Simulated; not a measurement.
# Scatterers in a linear Bi chain, part 2 of 6

Which defect blocks the current most, and in which spin?

DFT RPBE, plane waves, PAW; relaxation of a chain's period (the session's first sound run).

So far. Step 2 (Relaxing the period): The cell's length comes to 2.879 Å with no moment.

## 3. The perfect wire

This step: DFT RPBE, plane waves, PAW; channels and complex bands of a perfect chain.

At the relaxed period the Bloch states of the perfect chain are found at each energy: those that move forward count the open channels, and those that decay describe how a disturbance dies away inside the wire itself. An energy step of 0.035 eV is under the 0.039 eV that the program asks for its thermal average at 300 K.

The input, input.yaml:

```yaml
crystal:
  lattice:
    - [7.5, 0.0, 0.0]
    - [0.0, 7.5, 0.0]
    - [0.0, 0.0, 2.8788055961]
  atoms:
    - { symbol: Bi, position: [0.5, 0.5, 0.0] }
kpoints:
  mp_grid: { grid: [1, 1, 28] }
scf:
  occupations: { method: fermi_dirac, width: 0.05 }
hamiltonian:
  xc: rpbe
output:
  transmission:
    e_range: [-2, 2]
    de: 0.035
    kmesh: [1, 1]
    reduced_basis: true
    leads: [[0, 0]]
```

Started as:

```console
$ dft run input.yaml --threads 4 --pin off --max-ram 8192MiB --backend cpu --events-out ev --progress --plain --runs-dir out
```

Numbers of over 12 decimals in the logs are rounded to 6 here.

The program printed:

```text
[...]
Crystal: 1 atoms, lattice volume = 161.933 Å³
Basis set: ecut = 420 eV, 3145 PW (Γ)
Bands: 12, of which v1, the nominal top of the filled ones, is band 8 counted from 1 (7 counted from 0)
Symmetry: 16 space group operations
[...]
k-points: 15 of 28
[...]
SCF iter   1: F=—  HF=-12411.136139 eV  |F-HF|=—  |Δ(HF+E_count)|=         —  Δρ=1.39e-3  dr2=4.71e-3  ethr=1.77e-3  ⟨swp⟩=5.9  Hψ=1240  notcnv=0
[...]
SCF iter   6: F=-12411.135907 eV  HF=-12411.135907 eV  |F-HF|=3.75e-9  |Δ(HF+E_count)|=   1.88e-7  Δρ=1.66e-6  dr2=5.69e-9  ethr=6.67e-10  ⟨swp⟩=5.9  Hψ=777  notcnv=0
SCF 1 converged in 6 iterations: F = -12411.135907 eV  dr2 = 5.69e-9
[...]
transmission: 4 of 24 steps passed
transmission: 8 of 24 steps passed
[...]
transmission: 24 of 24 steps passed
SCF converged after 6 iterations
Free energy (F): -12411.135907 eV
[...]
Internal energy: -12411.127498 eV  (E = F + TS)
E sigma→0 (E₀):  -12411.131702 eV
Entropy (-TS):   -0.008409 eV (-8.409 meV/atom)
Fermi energy:    -1.313251 eV
[...]
--- Band table (eV; the first three rows and the last of 15) ---
  k-point 0: bands = [... 4 lower, -23.7650, -12.9946, -2.8352, -2.8352, 1.4325, 2.9922, 4.4634, 4.7734]
  k-point 1: bands = [... 4 lower, -23.7689, -12.9716, -2.8086, -2.8086, 1.4549, 3.0147, 4.4851, 4.7969]
  k-point 2: bands = [... 4 lower, -23.7801, -12.9026, -2.7289, -2.7289, 1.5221, 3.0822, 4.5501, 4.8672]
  k-point 14: bands = [... 4 lower, -23.5788, -9.4083, -5.0363, 0.4810, 0.4810, 4.9948, 4.9948, 5.9023]
--- Transmission ---
  basis      : 497 plane waves across, 4 finite elements along
  points     : 1, standing for a mesh of 1 x 1
  filling    : by the input's occupations and mesh, since the crystals that have channels conduct as metals do. If one of these is a semiconductor, that mesh has misplaced its level
  energies   : 115 from -2.000000 to 1.990000 eV about the Fermi level, 0.035000 eV apart; the leads are filled to 0.000000 eV, and channels, transmission and decay are at -0.005000 eV
  crystal 0  : Bi1, at the sites [0, 0], period 2.8788 Å: whole cells are its period
    offset         : up to 0.0000 Å between an atom of the period and one for which it stands
    filled         : 24.3 meV over the level at which it is neutral
    channels       : 3.000000e0 a spin
    conductance    : 4.1323e14 S/m² at 300 K; may be off by some 0.0 % by where its bands' edges are placed, 0.0 % from the distance to neutral
```

It took 6.6 s on 4 threads of Intel Xeon Platinum 8375C at 2.90GHz (Ice Lake), shared host; peak memory 0.49 GiB.

Numbers from this step:

| Quantity | Value |
| --- | --- |
| energy at zero smearing | -12411.1317 eV |
| channels at the energy nearest the Fermi level, one spin | 3 |
| conductance of the lead as this run defines it | 3.000 G₀ |
| band gap | 0 eV |

Open channels of the lead, one spin against energy, zero at the Fermi level:

```
energy (eV)  open channels of the lead, one spin
     -2.000                                    1
     -1.895                                    1
     -1.790                                    1
     -1.685                                    1
     -1.615                                    1
     -1.510                                    3
     -1.405                                    3
     -1.300                                    3
     -1.195                                    3
     -1.090                                    3
     -0.985                                    3
     -0.915                                    3
     -0.810                                    3
     -0.705                                    3
     -0.600                                    3
     -0.495                                    3
     -0.390                                    3
     -0.285                                    3
     -0.215                                    3
     -0.110                                    3
     -0.005                                    3
      0.100                                    3
      0.205                                    3
      0.310                                    3
      0.415                                    3
      0.485                                    3
      0.590                                    3
      0.695                                    3
      0.800                                    3
      0.905                                    3
      1.010                                    3
      1.115                                    3
      1.185                                    3
      1.290                                    3
      1.395                                    3
      1.500                                    3
      1.605                                    3
      1.710                                    3
      1.815                                    1
      1.885                                    1
```

The slowest values at each energy, most degenerate partners merged, listed up to 1.5 1/Å. The Im kz of the slowest decaying states by energy, zero at the Fermi level:

```
energy (eV)  decay 1 (Å⁻¹)  decay 2 (Å⁻¹)  decay 3 (Å⁻¹)  decay 4 (Å⁻¹)
     -2.000          0.327           1.13           1.30           1.39
     -1.790          0.246           1.11           1.28           1.38
     -1.615          0.145           1.09           1.26           1.36
     -1.405           1.06           1.24           1.34           1.42
     -1.195           1.03           1.22           1.33           1.40
     -0.985           1.00           1.19           1.31           1.38
     -0.810          0.981           1.17           1.29           1.36
     -0.600          0.951           1.15           1.27           1.34
     -0.390          0.921           1.13           1.26           1.31
     -0.215          0.895           1.10           1.24           1.30
     -0.005          0.862           1.08           1.22           1.27
      0.205          0.829           1.05           1.20           1.25
      0.415          0.794           1.02           1.18           1.23
      0.590          0.763           1.00           1.16           1.21
      0.800          0.725          0.973           1.14           1.18
      1.010          0.685          0.943           1.12           1.16
      1.185          0.649          0.918           1.10           1.13
      1.395          0.604          0.886           1.08           1.11
      1.605          0.555          0.854           1.05           1.08
      1.815         0.0381          0.501          0.820           1.03
```

By hand: the program gives 4.1323 × 10^14 S/m² over the cell's cross-section of 56.25 Å² = 5.625 × 10^-19 m², so one cell conducts 2.324 × 10^-4 S. Divided by G0 = 2e²/h = 7.748 × 10^-5 S this is 3.00 G0, a resistance of 4.30 kΩ.

At the computed energy nearest the Fermi level there are 3 channels a spin, and the thermal average gives 3.00 G₀.

## 4. Relaxing the junction, 14 atoms, defect CC set into the chain

This step: DFT RPBE, plane waves, PAW; relaxation of a junction in a chain, ends held.

System of this step: linear Bi chain, CC set into the chain. The cell holds 14 atoms: 12 Bi and 2 C. Its edges and angles: a = 7.500 Å, b = 7.500 Å, c = 37.319 Å, α = 90.0°, β = 90.0°, γ = 90.0°. Regions: held atoms, 7 atoms (7 Bi); free atoms, 7 atoms (5 Bi and 2 C). Vacuum lies along a and b. The structure's axis is c.

7 atoms at the defect are free to relax, while 7 stay where the perfect chain has them, so that the ends still repeat as a lead.

The input, input.yaml:

```yaml
crystal:
  lattice:
    - [7.5, 0.0, 0.0]
    - [0.0, 7.5, 0.0]
    - [0.0, 0.0, 37.3188671532]
  atoms:
    - { symbol: Bi, position: [0.5, 0.5, 0.0] }
    - { symbol: Bi, position: [0.5, 0.5, 0.077140755] }
    - { symbol: Bi, position: [0.5, 0.5, 0.15428151] }
    - { symbol: Bi, position: [0.5, 0.5, 0.231422266] }
    - { symbol: Bi, position: [0.5, 0.5, 0.308563021] }
    - { symbol: Bi, position: [0.5, 0.5, 0.385703776] }
    - { symbol: Bi, position: [0.5, 0.5, 0.462844531] }
    - { symbol: Bi, position: [0.5, 0.5, 0.614296224] }
    - { symbol: Bi, position: [0.5, 0.5, 0.691436979] }
    - { symbol: Bi, position: [0.5, 0.5, 0.768577734] }
    - { symbol: Bi, position: [0.5, 0.5, 0.84571849] }
    - { symbol: Bi, position: [0.5, 0.5, 0.922859245] }
    - { symbol: C, position: [0.5, 0.5, 0.519866627] }
    - { symbol: C, position: [0.5, 0.5, 0.55389767] }
kpoints:
  mp_grid: { grid: [1, 1, 2] }
scf:
  occupations: { method: fermi_dirac, width: 0.05 }
hamiltonian:
  xc: rpbe
relax:
  constraints: [{ sites: [0, 1, 2, 3, 9, 10, 11] }]
  f_tol: 0.03
  max_steps: 40
```

The program printed:

```text
[...]
Crystal: 14 atoms, lattice volume = 2099.186 Å³
Basis set: ecut = 420 eV, 41069 PW (Γ), exchange–correlation on 108×108×500 points (8 copies of the dense FFT grid, shifted against one another)
Bands: 113, of which v1, the nominal top of the filled ones, is band 94 counted from 1 (93 counted from 0)
Symmetry: 8 space group operations
[...]
k-points: 2
[...]
SCF iter   1: F=—  HF=-149433.704082 eV  |F-HF|=—  |Δ(HF+E_count)|=         —  Δρ=1.85e-3  dr2=1.81e-1  ethr=1.77e-3  ⟨swp⟩=6.0  Hψ=818  notcnv=0  defer=1
[...]
SCF iter   6: F=-149433.707604 eV  HF=-149433.707604 eV  |F-HF|=3.01e-7  |Δ(HF+E_count)|=   1.44e-6  Δρ=7.21e-6  dr2=2.30e-6  ethr=1.20e-8  ⟨swp⟩=6.0  Hψ=857  notcnv=0
SCF 1 converged in 6 iterations: F = -149433.707604 eV  dr2 = 2.30e-6
[...]
relax step   1: F+E_penalty+E_count = -149433.70760382 eV  Δ(F+E_penalty+E_count) = +0.000e0 eV  max|allowed force component| = 1.325e0 eV/Å  Δτ_max = 0.0000 Å  (6 SCF iters, dr2 threshold 2.25e-5 eV, accepted)
[...]
SCF iter   5: F=-149433.808978 eV  HF=-149433.808981 eV  |F-HF|=2.61e-6  |Δ(HF+E_count)|=   1.33e-5  Δρ=2.27e-5  dr2=2.24e-5  ethr=5.32e-8  ⟨swp⟩=4.0  Hψ=1014  notcnv=0
SCF 2 converged in 5 iterations: F = -149433.808978 eV  dr2 = 2.24e-5
[...]
relax step   2: F+E_penalty+E_count = -149433.80897794 eV  Δ(F+E_penalty+E_count) = -1.014e-1 eV  max|allowed force component| = 2.844e-1 eV/Å  Δτ_max = 0.0777 Å  (5 SCF iters, dr2 threshold 1.00e-4 eV, accepted)
SCF iter   1: F=—  HF=-149433.823904 eV  |F-HF|=—  |Δ(HF+E_count)|=         —  Δρ=5.05e-4  dr2=1.19e-2  ethr=2.21e-4  ⟨swp⟩=5.0  Hψ=404  notcnv=0  defer=12
[...]
SCF iter   5: F=-149433.821905 eV  HF=-149433.821906 eV  |F-HF|=8.58e-7  |Δ(HF+E_count)|=   6.37e-7  Δρ=8.15e-6  dr2=2.57e-6  ethr=2.69e-9  ⟨swp⟩=4.0  Hψ=970  notcnv=0
SCF 3 converged in 5 iterations: F = -149433.821905 eV  dr2 = 2.57e-6
relax step   3: F+E_penalty+E_count = -149433.82190482 eV  Δ(F+E_penalty+E_count) = -1.293e-2 eV  max|allowed force component| = 3.805e-1 eV/Å  Δτ_max = 0.0451 Å  (5 SCF iters, dr2 threshold 5.06e-6 eV, accepted)
[...]
relax step   4: F+E_penalty+E_count = -149433.82424968 eV  Δ(F+E_penalty+E_count) = -2.345e-3 eV  max|allowed force component| = 7.221e-2 eV/Å  Δτ_max = 0.0166 Å  (4 SCF iters, dr2 threshold 9.05e-6 eV, accepted)
SCF iter   1: F=—  HF=-149433.825539 eV  |F-HF|=—  |Δ(HF+E_count)|=         —  Δρ=1.39e-4  dr2=5.58e-4  ethr=3.82e-6  ⟨swp⟩=3.0  Hψ=372  notcnv=0  defer=12
[...]
SCF iter   5: F=-149433.824301 eV  HF=-149433.824301 eV  |F-HF|=1.28e-9  |Δ(HF+E_count)|=   1.56e-7  Δρ=1.17e-6  dr2=5.01e-8  ethr=5.32e-11  ⟨swp⟩=6.0  Hψ=906  notcnv=0
SCF 5 converged in 5 iterations: F = -149433.824301 eV  dr2 = 5.01e-8
relax step   5: F+E_penalty+E_count = -149433.82430084 eV  Δ(F+E_penalty+E_count) = -5.116e-5 eV  max|allowed force component| = 2.673e-2 eV/Å  Δτ_max = 0.0070 Å  (5 SCF iters, accepted)
SCF converged after 5 iterations
Free energy (F): -149433.824301 eV
[...]
Internal energy: -149433.775129 eV  (E = F + TS)
E sigma→0 (E₀):  -149433.799715 eV
Entropy (-TS):   -0.049172 eV (-3.512 meV/atom)
Fermi energy:    -1.519015 eV
[...]
--- Forces (eV/Å), atoms counted from 1 ---
  atom   1  Bi    -0.00000000     0.00000000    -0.47951868
  atom   2  Bi    -0.00000000     0.00000000     0.46489480
  atom   3  Bi     0.00000000     0.00000000    -0.23351641
  atom   4  Bi    -0.00000000     0.00000000    -0.11055422
  atom   5  Bi    -0.00000000     0.00000000     0.02672926
  atom   6  Bi    -0.00000000     0.00000000    -0.02354988
  atom   7  Bi     0.00000000     0.00000000     0.00545933
  atom   8  Bi    -0.00000000     0.00000000     0.00019095
  atom   9  Bi    -0.00000000     0.00000000    -0.01869135
  atom  10  Bi     0.00000000     0.00000000    -0.05686014
  atom  11  Bi     0.00000000     0.00000000     0.14859268
  atom  12  Bi     0.00000000     0.00000000     0.28307517
  atom  13  C     -0.00000000     0.00000000    -0.00517296
  atom  14  C      0.00000000     0.00000000    -0.00118780
  max |Σ_I F_I| component: 1.09e-4 eV/Å
--- Relaxed structure (5 steps of the walk, 5 accepted, 0 SCFs on fresh bases) ---
  F+E_penalty+E_count = -149433.82430084 eV   max|allowed force component| = 2.673e-2 eV/Å
  atoms:
    - { symbol: Bi, position: [0.5, 0.5, 0.0] }
    - { symbol: Bi, position: [0.5, 0.5, 0.077140755] }
    - { symbol: Bi, position: [0.5, 0.5, 0.15428151] }
    - { symbol: Bi, position: [0.5, 0.5, 0.231422] }
    - { symbol: Bi, position: [0.5, 0.5, 0.309033] }
    - { symbol: Bi, position: [0.5, 0.5, 0.383744] }
    - { symbol: Bi, position: [0.5, 0.5, 0.464773] }
    - { symbol: Bi, position: [0.5, 0.5, 0.612989] }
    - { symbol: Bi, position: [0.5, 0.5, 0.693939] }
    - { symbol: Bi, position: [0.5, 0.5, 0.768578] }
    - { symbol: Bi, position: [0.5, 0.5, 0.845718] }
    - { symbol: Bi, position: [0.5, 0.5, 0.922859245] }
    - { symbol: C, position: [0.5, 0.5, 0.521964] }
    - { symbol: C, position: [0.5, 0.5, 0.555823] }
```

Elapsed: 23 s, on 4 threads; peak memory 2.7 GiB.

Relaxation path:

```
step  energy less that of the first step (eV)  largest force component (eV/Å)
   1                                   0.0000                          1.3247
   2                                  -0.1014                          0.2844
   3                                  -0.1143                          0.3805
   4                                  -0.1166                          0.0722
   5                                  -0.1167                          0.0267
```

Forces are held to the 8 operations that the run works with; a distortion that breaks them can't arise in this run.

The atoms that moved most (Å):

```
atom     dx     dy      dz  length
 Bi9  0.000  0.000   0.093   0.093
 C13  0.000  0.000   0.078   0.078
 Bi6  0.000  0.000  -0.073   0.073
 Bi7  0.000  0.000   0.072   0.072
 C14  0.000  0.000   0.072   0.072
 Bi8  0.000  0.000  -0.049   0.049
 Bi5  0.000  0.000   0.018   0.018
```

The relaxed structure:

```cif
data_structure
_symmetry_space_group_name_H-M 'P 1'
_symmetry_Int_Tables_number 1
_cell_length_a 7.5000
_cell_length_b 7.5000
_cell_length_c 37.3189
_cell_angle_alpha 90.000
_cell_angle_beta 90.000
_cell_angle_gamma 90.000
_cell_volume 2099.19
loop_
_atom_site_label
_atom_site_type_symbol
_atom_site_fract_x
_atom_site_fract_y
_atom_site_fract_z
_atom_site_occupancy
Bi1 Bi 0.50000 0.50000 0.00000 1
Bi2 Bi 0.50000 0.50000 0.07714 1
Bi3 Bi 0.50000 0.50000 0.15428 1
Bi4 Bi 0.50000 0.50000 0.23142 1
Bi5 Bi 0.50000 0.50000 0.30903 1
Bi6 Bi 0.50000 0.50000 0.38374 1
Bi7 Bi 0.50000 0.50000 0.46477 1
Bi8 Bi 0.50000 0.50000 0.61299 1
Bi9 Bi 0.50000 0.50000 0.69394 1
Bi10 Bi 0.50000 0.50000 0.76858 1
Bi11 Bi 0.50000 0.50000 0.84572 1
Bi12 Bi 0.50000 0.50000 0.92286 1
C13 C 0.50000 0.50000 0.52196 1
C14 C 0.50000 0.50000 0.55582 1
```

Numbers from this step:

```
energy at zero smearing : -149433.7997 eV
```

The largest force component on a free atom ends at 0.027 eV/Å, under the limit of 0.03. The first C ends nearest to C at 1.26 Å and Bi at 2.13 Å.

[end of part 2 of 6]

[Logs are printed without paths, hosts, clocks, repeated set-up lines and the standing remarks that a program may print on its own settings, such as how far it seeks lower states.]

[Hosts, paths, dates, database ids (printed as entryN), source tags and the programs' standing remarks are cut or masked in the printed files.]
